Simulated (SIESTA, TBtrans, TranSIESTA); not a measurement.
# Transport through 1,7-heptanediamine between two Ag chains (relaxed at zero bias, lead layers held), part 2 of 5

Aim: the current through 1,7-heptanediamine between two Ag chains (relaxed at zero bias, lead layers held) as the bias grows, with the potential solved under bias. The current runs along the third cell vector; the first and last atoms are layers of the leads.

SIESTA 5.4.2, TranSIESTA 5.4.2 and TBtrans 5.4.2; PBE, numerical atomic orbitals (DZP), PseudoDojo norm-conserving files converted to PSML; Green functions with half-infinite leads (the session's first sound run).

So far. Step 2 (Relaxation with the leads held): The path lists 19 of the run's 20 geometries; the energy of the last one is missing from the table. From the first geometry to the last the energy changes by -1.22 eV. Step 3 (Bulk run of the lead): SIESTA lists orbital radii in bohr. The longest on the lead's atoms, 6.90 bohr, is 3.65 Å, so two such orbitals overlap up to 7.30 Å; the nearest atoms of layers two apart are 10.64 Å apart.

## (4) Self-consistent junction, 0 V

This step: PBE, numerical atomic orbitals (DZP), PseudoDojo norm-conserving files converted to PSML; open system by non-equilibrium Green functions (TranSIESTA 5.4.2).

System of this step: 1,7-heptanediamine between two Ag chains as built, then relaxed. The cell holds 37 atoms: 10 Ag, 18 H, 2 N and 7 C. Its edges and angles: a = 10.647 Å, b = 10.994 Å, c = 37.384 Å, α = 90.0°, β = 90.0°, γ = 90.0°. Regions: left electrode layer, 3 atoms (3 Ag); scattering region, 31 atoms (4 Ag, 18 H, 2 N and 7 C); right electrode layer, 3 atoms (3 Ag). Vacuum lies along a and b. The structure's axis is c.

Now the junction itself. A periodic cycle gives a start, then the density is found from Green functions with open boundaries, summed on a complex contour that starts below the deepest valence shell.

File DEV.fdf:

```
SystemLabel DEV
NumberOfAtoms 37
NumberOfSpecies 4
%block ChemicalSpeciesLabel
  1 47 Ag
  2 1 H
  3 7 N
  4 6 C
%endblock ChemicalSpeciesLabel
LatticeConstant 1.0 Ang
%block LatticeVectors
  10.647218 0.000000 0.000000
  0.000000 10.994315 0.000000
  0.000000 0.000000 37.383913
%endblock LatticeVectors
AtomicCoordinatesFormat Ang
%block AtomicCoordinatesAndAtomicSpecies
  5.323609 5.497158 1.330000 1
  5.323609 5.497158 3.990000 1
  5.323609 5.497158 6.650000 1
  5.320410 5.506777 9.254992 1
  5.234665 5.755963 11.789864 1
  6.397930 3.915748 12.807697 2
  4.994721 3.689211 13.638579 2
  5.827183 4.302772 13.583955 3
  7.143665 3.256320 14.932972 2
  7.393009 5.031532 14.804358 2
  6.606145 4.238611 14.849039 4
  5.742004 4.429216 16.105274 4
  5.251099 5.434642 16.080317 2
  4.910661 3.676331 16.100843 2
  7.408058 5.003182 17.404606 2
  6.566178 4.263681 17.401042 4
  7.054785 3.254691 17.398871 2
  4.905278 3.673729 18.691955 2
  5.737539 4.424028 18.691956 4
  5.240875 5.427731 18.691957 2
  7.054784 3.254689 19.985041 2
  6.566179 4.263678 19.982871 4
  7.408057 5.003179 19.979309 2
  4.910660 3.676324 21.283069 2
  5.251093 5.434636 21.303595 2
  5.741993 4.429212 21.278640 4
  6.606155 4.238612 22.534879 4
  7.393002 5.031525 22.579552 2
  7.143659 3.256316 22.450942 2
  5.827127 4.302762 23.799932 3
  4.994739 3.689234 23.745337 2
  6.397944 3.915733 24.576235 2
  5.234668 5.755958 25.594051 1
  5.320410 5.506777 28.128923 1
  5.323609 5.497158 30.733913 1
  5.323609 5.497158 33.393913 1
  5.323609 5.497158 36.053913 1
%endblock AtomicCoordinatesAndAtomicSpecies
XC.Functional GGA
XC.Authors PBE
PAO.BasisSize DZP
PAO.EnergyShift 0.01 Ry
PAO.SplitNorm 0.15
Mesh.Cutoff 300 Ry
ElectronicTemperature 300 K
Spin non-polarized
MaxSCFIterations 200
SCF.MustConverge true
SCF.DM.Tolerance 0.002
SCF.H.Tolerance 0.03 eV
TS.SCF.DM.Tolerance 0.0001
TS.SCF.H.Tolerance 2.205e-04 Ry
SCF.Mixer.Method Pulay
SCF.Mixer.Weight 0.1
SCF.Mixer.History 10
WriteMullikenPop 1
%block kgrid.MonkhorstPack
  1 0 0 0.0
  0 1 0 0.0
  0 0 5 0.0
%endblock kgrid.MonkhorstPack
%block TS.Elecs
  Left
  Right
%endblock TS.Elecs
%block TS.Elec.Left
  HS ELEC.TSHS
  DM-init bulk
  chemical-potential Left
  semi-inf-direction -A3
  electrode-position 1
  bulk true
  Eta 0.0001 eV
  Out-of-core true
  tbt.Out-of-core false
%endblock TS.Elec.Left
%block TS.Elec.Right
  HS ELEC.TSHS
  DM-init bulk
  chemical-potential Right
  semi-inf-direction +A3
  electrode-position end -1
  bulk true
  Eta 0.0001 eV
  Out-of-core true
  tbt.Out-of-core false
%endblock TS.Elec.Right
%block TS.ChemPots
  Left
  Right
%endblock TS.ChemPots
%block TS.ChemPot.Left
  mu V/2
  contour.eq
    begin
      C-Left
      T-Left
    end
%endblock TS.ChemPot.Left
%block TS.Contour.C-Left
  part circle
  from -110.0 eV + V/2 to -10 kT + V/2
  points 40
  method g-legendre
%endblock TS.Contour.C-Left
%block TS.Contour.T-Left
  part tail
  from prev to inf
  points 10
  method g-fermi
%endblock TS.Contour.T-Left
%block TS.ChemPot.Right
  mu -V/2
  contour.eq
    begin
      C-Right
      T-Right
    end
%endblock TS.ChemPot.Right
%block TS.Contour.C-Right
  part circle
  from -110.0 eV - V/2 to -10 kT - V/2
  points 40
  method g-legendre
%endblock TS.Contour.C-Right
%block TS.Contour.T-Right
  part tail
  from prev to inf
  points 10
  method g-fermi
%endblock TS.Contour.T-Right
TS.Elecs.Neglect.Principal true
TS.Contours.Eq.Pole 2.5 eV
%block TS.Contours.nEq
  neq
%endblock TS.Contours.nEq
%block TS.Contour.nEq.neq
  part line
  from -|V|/2 - 5 kT to |V|/2 + 5 kT
  delta 0.02 eV
  method mid-rule
%endblock TS.Contour.nEq.neq
SaveElectrostaticPotential true
DM.UseSaveDM true
SolutionMethod transiesta
TS.Voltage 0 eV
TS.SCF.dQ.Converge false
TS.Contours.nEq.Eta 0.005 eV
```

Run with:

```bash
$ OMP_NUM_THREADS=1 mpirun -n 4 siesta DEV.fdf > main.scf0.out
```

What it wrote:

```text
[set-up: chosen lines alone; mixer, timer, moment and ruler lines and repeats of a warning are left out throughout]
                           *  WELCOME TO SIESTA  *
reinit: Reading from file DEV.fdf
reinit: System Label: DEV
Semicore shell(s) with  8 electrons included in the valence for Ag
# WARNING: This information might be incomplete!
siesta: System type = chain
initatomlists: Number of atoms, orbitals, and projectors:     37   397   342
redata: Spin configuration                          = none
redata: Mesh Cutoff                                 =   300.0000 Ry
redata: Max. number of SCF Iter                     =      200
Total number of electrons:   246.000000
siesta: k-grid: Number of k-points = 3
ts: Voltage                                         =    0.0000 Volts
ts: Electronic temperature                          =  300.000000 K
ts: Solution method                                 =    BTD
ts:           >> Electrodes <<
ts: >> Left
ts:   Semi-infinite direction for electrode         = negative wrt. E3
ts:   Chemical shift                                =    0.000000 eV
ts:   Electronic temperature                        =  300.000000 K
ts:   Bulk H, S in electrode region                 =    T
ts: >> Right
ts:   Semi-infinite direction for electrode         = positive wrt. E3
ts:   Chemical shift                                =    0.000000 eV
ts:   Electronic temperature                        =  300.000000 K
ts:   Bulk H, S in electrode region                 =    T
ts:            >> Residual contour <<
ts:    Number of poles                              =   16
ts:          >> Equilibrium contour <<
 Left principal cell is perfect!
 Right principal cell is perfect!
Attempting to read DM, EDM from TSDE file... Failed...
Attempting to read DM from file... Failed...
transiesta: Initialization run using siesta
InitMesh: MESH = 120 x 120 x 400 = 5760000
InitMesh: Mesh cutoff (required, used) =   300.000   316.412 Ry
[...]
iscf     Eharris(eV)        E_KS(eV)     FreeEng(eV)     dDmax    Ef(eV) dHmax(eV)
   scf:    1   -44030.649009   -44098.078503   -44098.140654  1.906849 -2.090159 18.628649
   scf:    2   -44158.168483   -44131.827117   -44131.827696  0.889046 -3.082186 11.266783
   scf:    3   -44152.478896   -44143.991737   -44143.991793  0.439066 -3.738344  3.953324
   scf:    4   -44145.002760   -44144.507540   -44144.507596  0.026446 -3.775898  3.467106
   scf:    5   -44147.144625   -44146.231469   -44146.231534  0.155110 -4.020538  0.518146
   scf:    6   -44146.404025   -44146.330201   -44146.330283  0.047982 -4.090843  0.118503
   scf:    7   -44146.340190   -44146.335426   -44146.335510  0.006048 -4.088150  0.120513
   scf:    8   -44146.352613   -44146.345036   -44146.345125  0.023842 -4.103817  0.062663
   scf:    9   -44146.345676   -44146.345504   -44146.345591  0.003167 -4.111881  0.033535
   scf:   10   -44146.345922   -44146.345749   -44146.345835  0.001576 -4.113487  0.019982
SCF Convergence by DM+H criterion
max |DM_out - DM_in|         :     0.0015755838
max |H_out - H_in|      (eV) :     0.0199817689
SCF cycle converged after 10 iterations
[...]
*  WELCOME TO TRANSIESTA  *
[...]
transiesta: Initializing bulk DM in electrodes.
[...]
transiesta: Charge distribution, target =    246.00000
Total charge                  [Q]  :    245.85545
Device                        [D]  :    131.58861
Left                          [E1] :    56.64805
Left                 / device [C1] :     0.30939
Right                         [E2] :    56.64805
Right                / device [C2] :     0.30940
Other                         [O]  :      0.35195
Excess charge                [dQ]  : -1.44554E-01
ts-q:         D        E1        C1        E2        C2         dQ
ts-q:   131.771    56.648     0.335    56.648     0.335  0.878E-01
[...]
iscf     Eharris(eV)        E_KS(eV)     FreeEng(eV)     dDmax    Ef(eV) dHmax(eV)
ts-scf:    1   -52545.925345   -52543.019735   -52543.019735  0.085493 -4.113487  1.001822
ts-q:   131.700    56.648     0.324    56.648     0.324 -0.353E-02
ts-scf:    2   -52541.573636   -52542.327151   -52542.327151  0.022068 -4.113487  0.539779
ts-q:   131.608    56.648     0.311    56.648     0.311 -0.123E+00
ts-scf:    3   -52540.224164   -52541.320144   -52541.320144  0.028084 -4.113487  0.220197
ts-q:   131.575    56.648     0.308    56.648     0.308 -0.162E+00
ts-scf:    4   -52540.503712   -52540.925763   -52540.925763  0.022539 -4.113487  0.157962
ts-q:   131.592    56.648     0.312    56.648     0.312 -0.136E+00
ts-scf:    5   -52541.515642   -52541.213152   -52541.213152  0.007799 -4.113487  0.050492
ts-q:   131.587    56.648     0.313    56.648     0.313 -0.138E+00
ts-scf:    6   -52541.306688   -52541.260565   -52541.260565  0.002129 -4.113487  0.024343
ts-q:   131.596    56.648     0.314    56.648     0.314 -0.127E+00
ts-scf:    7   -52541.426723   -52541.340529   -52541.340529  0.004373 -4.113487  0.032893
ts-q:   131.591    56.648     0.313    56.648     0.313 -0.134E+00
ts-scf:    8   -52541.223471   -52541.283910   -52541.283910  0.001782 -4.113487  0.008389
ts-q:   131.591    56.648     0.314    56.648     0.314 -0.134E+00
ts-scf:    9   -52541.290665   -52541.287417   -52541.287417  0.000861 -4.113487  0.002693
ts-q:   131.591    56.648     0.314    56.648     0.314 -0.134E+00
ts-scf:   10   -52541.274458   -52541.281041   -52541.281041  0.000204 -4.113487  0.000995
ts-q:   131.591    56.648     0.314    56.648     0.314 -0.134E+00
ts-scf:   11   -52541.283556   -52541.282256   -52541.282256  0.000039 -4.113487  0.000951
SCF Convergence by DM+H criterion
max |DM_out - DM_in|         :     0.0000393029
max |H_out - H_in|      (eV) :     0.0009514796
     Q(TS) - Q(dev)          :    -0.1341494880
SCF cycle converged after 11 iterations
[...]
siesta: E_KS(eV) =           -44147.0306
[...]
Max    1.168272    constrained
[...]
Max    1.168272    constrained
[...]
transiesta: Charge distribution, target =    246.00000
Total charge                  [Q]  :    245.86585
Device                        [D]  :    131.59074
Left                          [E1] :    56.64805
Left                 / device [C1] :     0.31353
Right                         [E2] :    56.64805
Right                / device [C2] :     0.31353
Other                         [O]  :      0.35195
Excess charge                [dQ]  : -1.34149E-01
[...]
siesta: Final energy (eV):
siesta:  Band Struct. =   -6824.642325
siesta:       Kinetic =   15963.201488
siesta:       Hartree =   39315.907876
siesta:         Edftu =       0.000000
siesta:       Eso     =       0.000000
siesta:    Ext. field =       0.000000
siesta:         Exch. =   -6656.622886
siesta:         Corr. =    -395.592971
siesta:     Bulk bias =       0.000000
siesta:   Exch.-corr. =   -7052.215857
siesta:  Ion-electron =  -95289.412095
siesta:       Ion-ion =    2915.488012
siesta:       Ekinion =       0.000000
siesta: D3 dispersion =       0.000000
siesta:         Total =  -44147.030577
ts:         E-dN  =       0.000000
ts:     Band Stru =   -3194.714988
ts:       Kinetic =    7243.332040
ts:      Ion-elec =  -94963.794327
ts:         Total =  -52541.282256
siesta:         Fermi =      -4.113487
[...]
WARNING: BASIS_ENTHALPY and BASIS_HARRIS_ENTHALPY files are deprecated. They will be removed in future releases.
[...]
dhscf: Vacuum level (max, mean) =    0.039759   -0.584209 eV
[...]
Job completed
Job completed
```

Run time: 36 s. Hardware: 4 MPI ranks of Arm Neoverse V1, shared host; peak memory 1.5 GiB.

This step gave:

- orbitals: 397
- excess charge of the open region: -0.134 e

The open region is not held to a fixed charge; it ends 0.13 electron under neutrality, which is much: levels can be shifted.

## (5) T(E) at 0 V

This step: PBE, numerical atomic orbitals (DZP), PseudoDojo norm-conserving files converted to PSML; open system by non-equilibrium Green functions (TBtrans 5.4.2).

With the Hamiltonian fixed, the transmission follows on an energy grid along the real axis; no further self-consistency is needed.

File TBT.fdf:

```
TS.Voltage 0 eV
%block TBT.k
  1 0 0 0.0
  0 1 0 0.0
  0 0 1 0.0
%endblock TBT.k
%block TBT.Contour.line
  from -2.0125 eV to 2.0125 eV
  delta 0.025 eV
  method mid-rule
%endblock TBT.Contour.line
TBT.T.Bulk true
TBT.DOS.Gf true
TBT.T.Eig 3
TBT.Elecs.Eta 0.0001 eV
TBT.DOS.A true
TBT.Current.Orb true
%include DEV.fdf
```

Run with:

```bash
$ OMP_NUM_THREADS=1 mpirun -n 4 tbtrans TBT.fdf > main.tbt0.out
```

What it wrote:

```text
[set-up: chosen lines alone; mixer, timer, moment and ruler lines and repeats of a warning are left out throughout]
                           *  WELCOME TO TBtrans  *
reinit: Reading from file TBT.fdf
reinit: System Label: DEV
tbt: Number of transport k-points = 1
tbt: Electronic temperature (reference)             =  300.0000 K
tbt: No applied bias
tbt:           >> Electrodes <<
tbt: >> Left
tbt:   Chemical shift                               =    0.000000 eV
tbt:   Electronic temperature                       =  300.000000 K
tbt:   Electrode self-energy imaginary Eta          =  0.1000E-03 eV
tbt: >> Right
tbt:   Chemical shift                               =    0.000000 eV
tbt:   Electronic temperature                       =  300.000000 K
tbt:   Electrode self-energy imaginary Eta          =  0.1000E-03 eV
ts:              >> TBtrans contour <<
 Left principal cell is perfect!
 Right principal cell is perfect!
Region (31): [A]-device
  [ 4 -- 34 ]
  [ 1 -- 3 ]
  [ 4 -- 5 ]
  [ 35 -- 37 ]
  [ 33 -- 34 ]
Region (5): [TRI] device region
tbt: [memory] sum of electrode and sparse: 2.378 MB
tbt: Estimated file size of DEV.TBT.nc: 24.825 MB
[...]
Currents (ensure entire Fermi function window):
Left -> Right, V [V] / I [A]:  0.00000     V /  0.00000     A
Left -> Right, V [V] / P [W]:  0.00000     V /  0.00000     W
```

Elapsed: 2.1 s, on 4 MPI ranks; peak memory 0.23 GiB.

Numbers from this step:

```
transmission at the Fermi level : 1.33e-5
open channels of the lead       : 0.9997
conductance                     : 1.33e-5 G₀
thermopower                     : 5.405 μV/K
```

One spin; set to 0 where a lead has no channel. The transmission by energy, zero at the Fermi level:

energy (eV), transmission and a bar:
```
   -2.000    0.00001 ###
   -1.900    0.00001 ###
   -1.800    0.00001 ###
   -1.700    0.00001 ####
   -1.600    0.00001 #######
   -1.500    0.00003 ##################
   -1.475    0.00006 ##############################
   -1.400    0.00000 
   -1.300    0.00000 
   -1.200    0.00000 
   -1.100    0.00000 ##
   -1.000    0.00004 ####################
   -0.900    0.00003 ##################
   -0.800    0.00003 ###############
   -0.700    0.00003 #############
   -0.600    0.00002 ############
   -0.500    0.00002 ###########
   -0.400    0.00002 ##########
   -0.300    0.00002 #########
   -0.200    0.00002 ########
   -0.100    0.00001 #######
    0.000    0.00001 #######
    0.100    0.00001 ######
    0.200    0.00001 ######
    0.300    0.00001 ######
    0.400    0.00001 #####
    0.500    0.00001 #####
    0.600    0.00001 #####
    0.700    0.00001 ####
    0.800    0.00001 ####
    0.900    0.00001 ####
    1.000    0.00001 ####
    1.100    0.00001 ####
    1.200    0.00001 ###
    1.300    0.00001 ###
    1.400    0.00001 ###
    1.500    0.00001 ###
    1.600    0.00001 ###
    1.700    0.00000 ###
    1.800    0.00000 ##
    1.900    0.00000 ##
    2.000    0.00000 ##
```

Mulliken DOS an atom, one spin over height of the atomic layer and energy from the Fermi level.

log10 of the mean of each cell in states/eV. Values, 12 rows by 15 columns:
```
-0.9 -0.9 -2.7 -2.2 -2.8 -3.5 -3.9 -4.4 -3.9 -3.5 -2.8 -2.2 -2.7 -0.9 -0.9
-0.9 -0.9 -2.6 -2.1 -2.8 -3.7 -3.9 -4.4 -3.9 -3.7 -2.8 -2.1 -2.6 -0.9 -0.9
-1.0 -0.9 -2.5 -2.1 -2.8 -3.8 -3.9 -4.3 -3.9 -3.8 -2.8 -2.1 -2.5 -0.9 -1.0
-1.1 -0.8 -2.5 -2.1 -2.8 -3.9 -3.9 -4.3 -3.9 -3.9 -2.8 -2.1 -2.5 -0.8 -1.1
-1.1 -0.8 -2.4 -2.0 -2.8 -4.0 -3.9 -4.3 -3.9 -4.0 -2.8 -2.0 -2.4 -0.8 -1.1
-1.1 -0.7 -2.4 -2.0 -2.7 -4.0 -3.9 -4.3 -3.9 -4.0 -2.7 -2.0 -2.4 -0.7 -1.1
-0.9 -0.7 -2.3 -1.9 -2.7 -4.0 -3.9 -4.2 -3.9 -4.0 -2.7 -1.9 -2.3 -0.7 -0.9
-0.5 -0.6 -2.3 -1.9 -2.6 -4.0 -3.8 -4.1 -3.8 -4.0 -2.6 -1.9 -2.3 -0.6 -0.5
 0.0 -0.5 -2.2 -1.7 -2.5 -3.9 -3.7 -4.0 -3.7 -3.9 -2.5 -1.7 -2.2 -0.5  0.0
-0.4 -1.0 -2.8 -2.2 -3.0 -4.3 -4.3 -4.5 -4.3 -4.3 -3.0 -2.2 -2.8 -1.0 -0.4
 0.3 -0.3 -2.7 -2.2 -2.9 -3.8 -4.1 -4.3 -4.1 -3.8 -2.9 -2.2 -2.7 -0.3  0.3
 0.3 -0.1 -2.5 -1.9 -2.7 -3.7 -4.1 -4.3 -4.1 -3.7 -2.7 -1.9 -2.5 -0.1  0.3
```
Columns: height of the atomic layer (Å) from 9.25 to 28.1 (not evenly spaced); rows upwards: energy from the Fermi level (eV) from -2 to 2.

One spin. Table of open channels of the lead by energy, zero at the Fermi level:

| energy (eV) | open channels of the lead |
| --- | --- |
| -2.000 | 3.00 |
| -1.900 | 3.00 |
| -1.800 | 3.00 |
| -1.700 | 3.00 |
| -1.600 | 0.999 |
| -1.500 | 0.998 |
| -1.400 | 7.3e-8 |
| -1.300 | 3.6e-9 |
| -1.200 | 1.5e-8 |
| -1.100 | 0.992 |
| -1.000 | 0.999 |
| -0.900 | 0.999 |
| -0.800 | 0.999 |
| -0.700 | 0.999 |
| -0.600 | 0.999 |
| -0.500 | 0.999 |
| -0.400 | 1.000 |
| -0.300 | 1.000 |
| -0.200 | 1.000 |
| -0.100 | 1.000 |
| 0.000 | 1.000 |
| 0.100 | 1.000 |
| 0.200 | 1.000 |
| 0.300 | 1.000 |
| 0.400 | 1.000 |
| 0.500 | 1.000 |
| 0.600 | 1.000 |
| 0.700 | 1.000 |
| 0.800 | 1.000 |
| 0.900 | 1.000 |
| 1.000 | 1.000 |
| 1.100 | 1.000 |
| 1.200 | 1.000 |
| 1.300 | 1.000 |
| 1.400 | 1.000 |
| 1.500 | 1.000 |
| 1.600 | 1.000 |
| 1.700 | 1.000 |
| 1.800 | 1.000 |
| 1.900 | 1.000 |
| 2.000 | 1.000 |

Eigenchannel transmission against energy, zero at the Fermi level:

| energy (eV) | channel 1 | channel 2 |
| --- | --- | --- |
| -2.000 | 5.2e-6 | 9.7e-8 |
| -1.900 | 5.8e-6 | 7.9e-8 |
| -1.800 | 6.4e-6 | 5.4e-8 |
| -1.700 | 7.9e-6 | 5.5e-8 |
| -1.600 | 1.3e-5 | 1.3e-13 |
| -1.500 | 3.4e-5 | 1.5e-16 |
| -1.400 | 1.4e-12 | 1.6e-17 |
| -1.300 | 5.6e-14 | 7.4e-18 |
| -1.200 | 7.3e-14 | 4.8e-18 |
| -1.100 | 3.4e-6 | 1.7e-18 |
| -1.000 | 3.9e-5 | 2.2e-18 |
| -0.900 | 3.4e-5 | 1.1e-18 |
| -0.800 | 2.9e-5 | 8.7e-19 |
| -0.700 | 2.5e-5 | 1.3e-18 |
| -0.600 | 2.2e-5 | 1.3e-18 |
| -0.500 | 2.0e-5 | 1.5e-18 |
| -0.400 | 1.8e-5 | 1.5e-18 |
| -0.300 | 1.7e-5 | 6.5e-19 |
| -0.200 | 1.5e-5 | 1.1e-18 |
| -0.100 | 1.4e-5 | 1.3e-18 |
| 0.000 | 1.3e-5 | 8.7e-19 |
| 0.100 | 1.2e-5 | 6.5e-19 |
| 0.200 | 1.2e-5 | 1.5e-18 |
| 0.300 | 1.1e-5 | 8.7e-19 |
| 0.400 | 1.0e-5 | 2.2e-18 |
| 0.500 | 9.6e-6 | 1.5e-18 |
| 0.600 | 9.0e-6 | 1.3e-18 |
| 0.700 | 8.5e-6 | 3.0e-18 |
| 0.800 | 8.1e-6 | 1.5e-18 |
| 0.900 | 7.7e-6 | 1.3e-18 |
| 1.000 | 7.3e-6 | 1.5e-18 |
| 1.100 | 6.9e-6 | 1.3e-18 |
| 1.200 | 6.6e-6 | 1.5e-18 |
| 1.300 | 6.3e-6 | 8.7e-19 |
| 1.400 | 5.9e-6 | 1.3e-18 |
| 1.500 | 5.6e-6 | 1.1e-18 |
| 1.600 | 5.3e-6 | 1.3e-18 |
| 1.700 | 5.0e-6 | 1.1e-18 |
| 1.800 | 4.7e-6 | 1.3e-18 |
| 1.900 | 4.4e-6 | 4.3e-19 |
| 2.000 | 4.0e-6 | 1.5e-18 |

The conductance is 1.3e-5 G0. At the Fermi level one eigenchannel carries it, with T = 1.3e-5. The thermopower is positive, since T(E) falls through the Fermi level. By hand: With G0 = 2e²/h = 77.48 µS, G = 1.3e-5 × 77.48 µS = 0.00103 µS, a resistance of 973 MΩ. Mott's formula S = −(π²k²T/3e) d ln T/dE has the factor 7.33 µV/K × eV at 300 K; T(−0.05 eV) = 1.38e-5 and T(+0.05 eV) = 1.28e-5 give a slope of -0.736 per eV and S ≈ 5.40 µV/K, against 5.41 from the full integral.

(Continued in part 3 of 5.)

[Logs are printed without paths, hosts, clocks, repeated set-up lines and the standing remarks that a program may print on its own settings, such as how far it seeks lower states.]

[Hosts, paths, dates, database ids (printed as entryN), source tags and the programs' standing remarks are cut or masked in the printed files.]

[The hand estimate by Mott's formula is printed only where it lies within 25 % of the full integral.]
